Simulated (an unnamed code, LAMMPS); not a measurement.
# Glassy 68TiO2-32SiO2 (mol %) (84 atoms): a short ab initio trajectory, part 2 of 3

How do the atoms of glassy 68TiO2-32SiO2 (mol %) (84 atoms) move, and what local order do they keep?

unnamed code; Kohn-Sham DFT, PBE, PAW (set soft_2), plane waves.

The cell: 19 Ti, 9 Si and 56 O. The quench rate of 10 K/ps far exceeds what a furnace or splat quench reaches. The network of bonds at the start is that of the classical potential that made the cell. Only the Γ point is sampled, in a cell whose shortest periodic width is 10 Å.

So far. Step 3 (Single point at the start): Neighbours are counted within 2.64 Å (O-Ti), 2.16 Å (O-Si).

### Step 4. Dynamics at 400 K

A Nosé–Hoover thermostat steers the temperature while disturbing the dynamics little. The time step is 1.0 fs.

File input.yaml:

```yaml
crystal:
  lattice:
    - [10.32186, 0.0, 0.0]
    - [0.0, 10.32186, 0.0]
    - [0.0, 0.0, 10.32186]
  atoms:
    [... the 84 atom lines of step 3 ...]
kpoints:
  mp_grid: { grid: [1, 1, 1] }
hamiltonian:
  xc: pbe
scf:
  occupations: { method: fixed }
output:
  forces: true
md:
  timestep: 1.0
  n_steps: 314
  ensemble: nvt_nose_hoover
  temperature: 400
  initial_velocities: maxwell_boltzmann
  seed: 1303
```

On the command line:

```
$ dft run input.yaml --threads 4 --pin off --max-ram 8192MiB --backend cpu --events-out ev --progress --plain --runs-dir out
```

Numbers of over 12 decimals in the logs are rounded to 6 here.

Log:

```text
Warning: md: disabling space-group detection — thermal motion breaks the input geometry's symmetry, so no spatial operation reduces the k-mesh or symmetrises the density; time reversal is kept, so that k and −k are solved as one point where they differ and the mesh holds both, and exact exchange and, on two spinor components, a DFT+U term hold to it where the run has them: [...]
[...]
Crystal: 84 atoms, lattice volume = 1099.699 Å³
Basis set: ecut = 420 eV, 21559 PW (Γ), exchange–correlation on 144×144×144 points (8 copies of the dense FFT grid, shifted against one another)
Bands: 384, of which v1, the nominal top of the filled ones, is band 300 counted from 1 (299 counted from 0)
Symmetry: 1 space group operations
k-points: 1
[...]
SCF iter   1: F=—  HF=-85087.862020 eV  |F-HF|=—  |Δ(HF+E_count)|=         —  Δρ=4.09e-3  dr2=1.97e-1  ethr=1.77e-3  ⟨swp⟩=5.0  Hψ=1167  notcnv=0  defer=79
[...]
SCF iter  12: F=-85087.850430 eV  HF=-85087.850430 eV  |F-HF|=3.36e-9  |Δ(HF+E_count)|=   5.45e-8  Δρ=1.61e-6  dr2=3.42e-8  ethr=1.40e-11  ⟨swp⟩=4.0  Hψ=1131  notcnv=0
SCF 1 converged in 12 iterations: F = -85087.850430 eV  dr2 = 3.42e-8
[...]
md step     0: t =     0.00 fs  T =   400.0 K  F+E_penalty+E_count = -85087.85042979 eV  E_kin = 4.291432 eV  conserved = -85083.55899782 eV  (12 SCF iters)
[...]
md step     1: t =     1.00 fs  T =   402.7 K  F+E_penalty+E_count = -85087.87959946 eV  E_kin = 4.320675 eV  conserved = -85083.55892356 eV  (10 SCF iters)
[...]
md step     2: t =     2.00 fs  T =   410.8 K  F+E_penalty+E_count = -85087.96695094 eV  E_kin = 4.407768 eV  conserved = -85083.55917385 eV  (10 SCF iters)
md step     3: t =     3.00 fs  T =   424.0 K  F+E_penalty+E_count = -85088.10834417 eV  E_kin = 4.548548 eV  conserved = -85083.55975309 eV  (10 SCF iters)
md step     4: t =     4.00 fs  T =   441.2 K  F+E_penalty+E_count = -85088.29440903 eV  E_kin = 4.733649 eV  conserved = -85083.56062478 eV  (10 SCF iters)
md step     5: t =     5.00 fs  T =   461.3 K  F+E_penalty+E_count = -85088.51111873 eV  E_kin = 4.949072 eV  conserved = -85083.56171311 eV  (5 SCF iters)
md step     6: t =     6.00 fs  T =   482.6 K  F+E_penalty+E_count = -85088.74098422 eV  E_kin = 5.177374 eV  conserved = -85083.56291486 eV  (4 SCF iters)
md step     7: t =     7.00 fs  T =   503.3 K  F+E_penalty+E_count = -85088.96475458 eV  E_kin = 5.399358 eV  conserved = -85083.56410326 eV  (4 SCF iters)
md step     8: t =     8.00 fs  T =   521.6 K  F+E_penalty+E_count = -85089.16343984 eV  E_kin = 5.596098 eV  conserved = -85083.56514392 eV  (5 SCF iters)
md step     9: t =     9.00 fs  T =   536.0 K  F+E_penalty+E_count = -85089.32039792 eV  E_kin = 5.751001 eV  conserved = -85083.56592171 eV  (4 SCF iters)
md step    10: t =    10.00 fs  T =   545.4 K  F+E_penalty+E_count = -85089.42320271 eV  E_kin = 5.851677 eV  conserved = -85083.56634975 eV  (11 SCF iters)
md step    11: t =    11.00 fs  T =   549.1 K  F+E_penalty+E_count = -85089.46504245 eV  E_kin = 5.891336 eV  conserved = -85083.56638275 eV  (5 SCF iters)
md step    12: t =    12.00 fs  T =   547.1 K  F+E_penalty+E_count = -85089.44547183 eV  E_kin = 5.869535 eV  conserved = -85083.56602463 eV  (4 SCF iters)
md step    13: t =    13.00 fs  T =   539.9 K  F+E_penalty+E_count = -85089.37043314 eV  E_kin = 5.792210 eV  conserved = -85083.56531433 eV  (5 SCF iters)
md step    14: t =    14.00 fs  T =   528.6 K  F+E_penalty+E_count = -85089.25154516 eV  E_kin = 5.670953 eV  conserved = -85083.56433424 eV  (4 SCF iters)
md step    15: t =    15.00 fs  T =   514.7 K  F+E_penalty+E_count = -85089.10468991 eV  E_kin = 5.521586 eV  conserved = -85083.56321297 eV  (4 SCF iters)
md step    16: t =    16.00 fs  T =   499.8 K  F+E_penalty+E_count = -85088.94797795 eV  E_kin = 5.362131 eV  conserved = -85083.56210591 eV  (5 SCF iters)
md step    17: t =    17.00 fs  T =   485.6 K  F+E_penalty+E_count = -85088.79922841 eV  E_kin = 5.210293 eV  conserved = -85083.56118558 eV  (3 SCF iters)
md step    18: t =    18.00 fs  T =   473.6 K  F+E_penalty+E_count = -85088.67325399 eV  E_kin = 5.080764 eV  conserved = -85083.56060903 eV  (4 SCF iters)
md step    19: t =    19.00 fs  T =   464.4 K  F+E_penalty+E_count = -85088.57941972 eV  E_kin = 4.982827 eV  conserved = -85083.56048065 eV  (3 SCF iters)
md step    20: t =    20.00 fs  T =   458.5 K  F+E_penalty+E_count = -85088.52008562 eV  E_kin = 4.918833 eV  conserved = -85083.56080849 eV  (11 SCF iters)
md step    21: t =    21.00 fs  T =   455.2 K  F+E_penalty+E_count = -85088.49047744 eV  E_kin = 4.884100 eV  conserved = -85083.56149284 eV  (5 SCF iters)
md step    22: t =    22.00 fs  T =   453.8 K  F+E_penalty+E_count = -85088.48021031 eV  E_kin = 4.868409 eV  conserved = -85083.56235566 eV  (4 SCF iters)
md step    23: t =    23.00 fs  T =   452.9 K  F+E_penalty+E_count = -85088.47620270 eV  E_kin = 4.858906 eV  conserved = -85083.56316281 eV  (4 SCF iters)
[...]
md step   307: t =   307.00 fs  T =   396.3 K  F+E_penalty+E_count = -85089.85334756 eV  E_kin = 4.251277 eV  conserved = -85083.56550777 eV  (4 SCF iters)
md step   308: t =   308.00 fs  T =   386.6 K  F+E_penalty+E_count = -85089.75289681 eV  E_kin = 4.147371 eV  conserved = -85083.56514402 eV  (3 SCF iters)
md step   309: t =   309.00 fs  T =   377.0 K  F+E_penalty+E_count = -85089.65315289 eV  E_kin = 4.044331 eV  conserved = -85083.56474516 eV  (4 SCF iters)
md step   310: t =   310.00 fs  T =   368.1 K  F+E_penalty+E_count = -85089.56113293 eV  E_kin = 3.949167 eV  conserved = -85083.56433237 eV  (10 SCF iters)
md step   311: t =   311.00 fs  T =   360.6 K  F+E_penalty+E_count = -85089.48395820 eV  E_kin = 3.868964 eV  conserved = -85083.56394525 eV  (5 SCF iters)
md step   312: t =   312.00 fs  T =   355.1 K  F+E_penalty+E_count = -85089.42821206 eV  E_kin = 3.810246 eV  conserved = -85083.56364011 eV  (4 SCF iters)
md step   313: t =   313.00 fs  T =   352.2 K  F+E_penalty+E_count = -85089.39907573 eV  E_kin = 3.778120 eV  conserved = -85083.56347728 eV  (4 SCF iters)
[...]
md step   314: t =   314.00 fs  T =   351.9 K  F+E_penalty+E_count = -85089.39938234 eV  E_kin = 3.775350 eV  conserved = -85083.56350601 eV  (10 SCF iters)
SCF converged after 10 iterations
Free energy (F): -85089.399382 eV
[...]
Internal energy: -85089.399382 eV  (E = F + TS)
E sigma→0 (E₀):  -85089.399382 eV
Fermi energy:    4.824886 eV
[...]
--- Forces (eV/Å), atoms counted from 1 ---
  atom   1  Ti     1.83907974     0.59093994     0.08246856
  atom   2  Ti     0.24656029     1.68752103     0.79233498
  atom   3  Ti    -1.52709211     2.32104549     0.45678855
  atom   4  Ti    -3.21572657     0.41947513     0.44806585
  atom   5  Ti    -1.19055396    -2.09720319    -0.61848945
  atom   6  Ti    -0.10913278     1.01308044     0.49021114
  atom   7  Ti    -2.50497678     2.06416087     0.21459880
  atom   8  Ti     1.17874321     0.53054124    -0.49237258
  atom   9  Ti    -0.68311152     0.64799052     1.28038725
  atom  10  Ti    -0.66064769     0.68039481    -0.77988710
  atom  11  Ti     0.70229795     1.01994952    -0.01909303
  atom  12  Ti    -0.42762377    -1.13101551     1.27271428
  atom  13  Ti    -0.26293364    -0.00183097    -1.18215932
  atom  14  Ti    -0.79010122     1.33979977     2.02538956
[...]
atom  83  O      0.51670823    -0.19244463     0.60381679
  atom  84  O      1.13356336    -0.86834364    -0.89709092
  max |Σ_I F_I| component: 4.19e-5 eV/Å
--- MD trajectory: 314 steps, t = 0.0 → 314.0 fs ---
  final state: T = 351.9 K   F+E_penalty+E_count = -85089.39938234 eV   E_kin = 3.775350 eV
  conserved energy: peak-to-peak 7.718e-3 eV (9.188e-5 eV/atom) over 314.0 fs
```

Elapsed: 33 min, on 4 threads of Arm Neoverse V2, shared host; peak memory 1.5 GiB.

The program notes that it switched symmetry off.

The trajectory, sampled:

```tsv
time (fs)	T (K)	potential (meV/atom)	conserved (meV/atom)
0.0	400	0.0	0.00
21.0	455	-7.6	-0.03
42.0	501	-15.0	-0.07
63.0	448	-10.6	-0.04
84.0	466	-16.0	-0.06
105.0	449	-16.6	-0.06
126.0	404	-13.4	-0.04
147.0	369	-10.8	-0.04
167.0	442	-21.5	-0.07
188.0	460	-25.2	-0.08
209.0	433	-23.0	-0.07
230.0	408	-21.2	-0.07
251.0	413	-23.3	-0.08
272.0	413	-24.4	-0.08
293.0	383	-21.6	-0.07
314.0	352	-18.4	-0.05
```

Mean square displacement from the first frame to the last: Ti 0.15 Å², Si 0.10 Å², O 0.19 Å².

Mean square displacement against time lag:

```tsv
time lag (fs)	O (Å²)	Si (Å²)	Ti (Å²)
1.0	6.4e-5	4.5e-5	2.3e-5
7.0	0.00302	0.00209	0.00109
14.0	0.0108	0.00704	0.00410
20.0	0.0190	0.0115	0.00767
27.0	0.0285	0.0152	0.0123
33.0	0.0360	0.0171	0.0162
40.0	0.0442	0.0186	0.0204
46.0	0.0507	0.0203	0.0238
53.0	0.0576	0.0232	0.0275
59.0	0.0627	0.0266	0.0305
66.0	0.0680	0.0309	0.0341
72.0	0.0721	0.0344	0.0371
79.0	0.0765	0.0376	0.0406
85.0	0.0802	0.0397	0.0435
92.0	0.0847	0.0420	0.0469
98.0	0.0889	0.0445	0.0497
105.0	0.0945	0.0483	0.0531
111.0	0.0996	0.0523	0.0561
118.0	0.106	0.0571	0.0595
124.0	0.111	0.0607	0.0623
131.0	0.117	0.0640	0.0654
137.0	0.122	0.0664	0.0681
144.0	0.126	0.0694	0.0712
150.0	0.130	0.0725	0.0740
157.0	0.135	0.0771	0.0776
```

Over the second half of 314 fs the temperature averages 413 K, falling from about 441 to 393 K (means over the first and last quarter of that half). The conserved energy stays within 0.092 meV/atom, peak to peak. From first frame to last O has the largest mean square displacement, 0.19 Å² at the end; the farthest move is 0.71 Å. The count of bonds goes from 128 in the first frame to 132 in the last, by one set of cutoffs: 1 pairs passed out of them and 5 came within. The run spans 0.31 ps, too short for its means to be equilibrium values.

### Step 5. Structure statistics late in the run

The g(r) is a mean over the second half; what follows it is taken at the last frame.

Bonds before and after, by the cutoffs listed below:

```tsv
pair	bonds before	bonds after	mean before (Å)	mean after (Å)	spread before (Å)	spread after (Å)
O-Ti	92	96	1.935	1.960	0.246	0.211
O-Si	36	36	1.636	1.656	0.055	0.045
```

Density 3.11 g/cm³, 13.09 Å³ an atom.

Mean of 14 frames. g(r), total and by pair (bins of 0.2 Å):

```tsv
r (Å)	total	O-O	O-Ti	O-Si	Ti-Ti	Ti-Si	Si-Si
1.50	0.19	0.00	0.00	1.36	0.00	0.00	0.00
1.70	2.10	0.00	2.17	10.13	0.00	0.00	0.00
1.90	1.82	0.00	6.06	0.00	0.00	0.00	0.00
2.10	0.43	0.00	1.43	0.00	0.00	0.00	0.00
2.30	0.19	0.07	0.52	0.01	0.00	0.00	0.00
2.50	0.53	0.99	0.26	0.05	0.00	0.00	0.00
2.70	1.35	2.92	0.11	0.10	0.00	0.00	0.00
2.90	1.12	2.30	0.09	0.14	0.40	0.40	0.99
3.10	0.94	1.48	0.25	0.44	0.96	0.85	4.09
3.30	0.90	0.90	0.41	0.74	1.51	3.31	2.58
3.50	0.92	0.67	0.74	1.00	2.73	2.42	0.00
3.70	1.04	0.72	1.16	1.41	2.82	0.52	0.00
3.90	1.14	0.78	1.36	1.91	1.06	0.81	0.86
4.10	1.07	0.65	1.56	1.72	0.48	0.73	0.60
4.30	1.23	0.73	1.89	1.69	0.36	1.04	1.33
4.50	1.17	0.78	1.76	1.21	0.82	1.44	1.38
4.70	0.92	0.87	1.02	0.79	0.90	1.24	0.77
4.90	0.96	1.08	0.84	0.64	1.01	1.47	0.78
5.10	1.03	1.36	0.67	0.71	0.95	1.31	1.16
```

Bonds by pair of elements; cutoffs follow the first minimum of g(r), held within bounds set by covalent radii, and pairs that aren't listed don't count as bonded:

```tsv
pair A-B	cutoff (Å)	bonds	mean length (Å)	spread (Å)	shortest (Å)	B about A	A about B
O-Ti	2.83	96	1.96	0.211	1.71	1.71	5.05
O-Si	2.12	36	1.66	0.045	1.53	0.643	4
```

How many atoms have how many bonded neighbours:

```tsv
element	mean	2	3	4	5	6
O	2.36	36	20	0	0	0
Si	4	0	0	9	0	0
Ti	5.05	0	0	6	6	7
```

Bond angles (no mean is given where the spread exceeds 20°):

```tsv
angle	count	mean (°)	spread (°)
O-Ti-O	201	-	-
Ti-O-Ti	56	-	-
O-Si-O	54	109	7
Si-O-Ti	33	-	-
Si-O-Si	7	143	11.8
```

Oxygen atoms by the number of network formers (Si, P, Ge, B, Al, As, Ga) bound to them:

```tsv
network formers bound to O	O atoms	per cent
0	27	48.2
1	22	39.3
2	7	12.5
```

Network units: each former by its oxygen neighbours and how many of them bridge to another former:

```tsv
former	O neighbours	bridging O	atoms
Si	4	1	6
Si	4	2	1
Si	4	3	2
```

Bond length by coordination (bonds to H left out):

```tsv
element	coordination	atoms	mean bond length (Å)
O	2	36	1.77
O	3	20	2.01
Ti	4	6	1.84
Ti	5	6	1.95
Ti	6	7	2.03
```

Rings of the network by King's shortest-path rule, up to 12 atoms, one path for each pair of neighbours; H, halogens, alkali and alkaline-earth atoms are left out, and the last column divides by all other atoms, bonded or not:

```tsv
ring size (atoms)	rings	per network atom
4	13	0.155
6	14	0.167
8	46	0.548
10	46	0.548
12	25	0.298
```

For some of the pairs, g(r) has its first main peak near 2.7 Å (O-O), 1.9 Å (O-Ti), 1.6 Å (O-Si), 3.6 Å (Ti-Ti), 3.4 Å (Ti-Si) and 3.1 Å (Si-Si). With the cutoffs above, 64 % of O atoms have 2, all Si atoms have 4 and 37 % of Ti atoms have 6 bonded neighbours. Counting bonds to Si alone, not to Ti, 12 % of the oxygens join two of these atoms and 39 % one; 48 % join none. The commonest Si unit has 4 oxygens, 1 of them shared with other formers (6 of 9 atoms). Rings of 8 and 10 atoms are the most common (32 % each of those counted); sizes run from 4 to 12, where the search stops.

(Part 2 of 3 ends here.)

[Logs are printed without paths, hosts, clocks, repeated set-up lines and the standing remarks that a program may print on its own settings, such as how far it seeks lower states.]

[Hosts, paths, dates, database ids (printed as entryN), source tags and the programs' standing remarks are cut or masked in the printed files.]
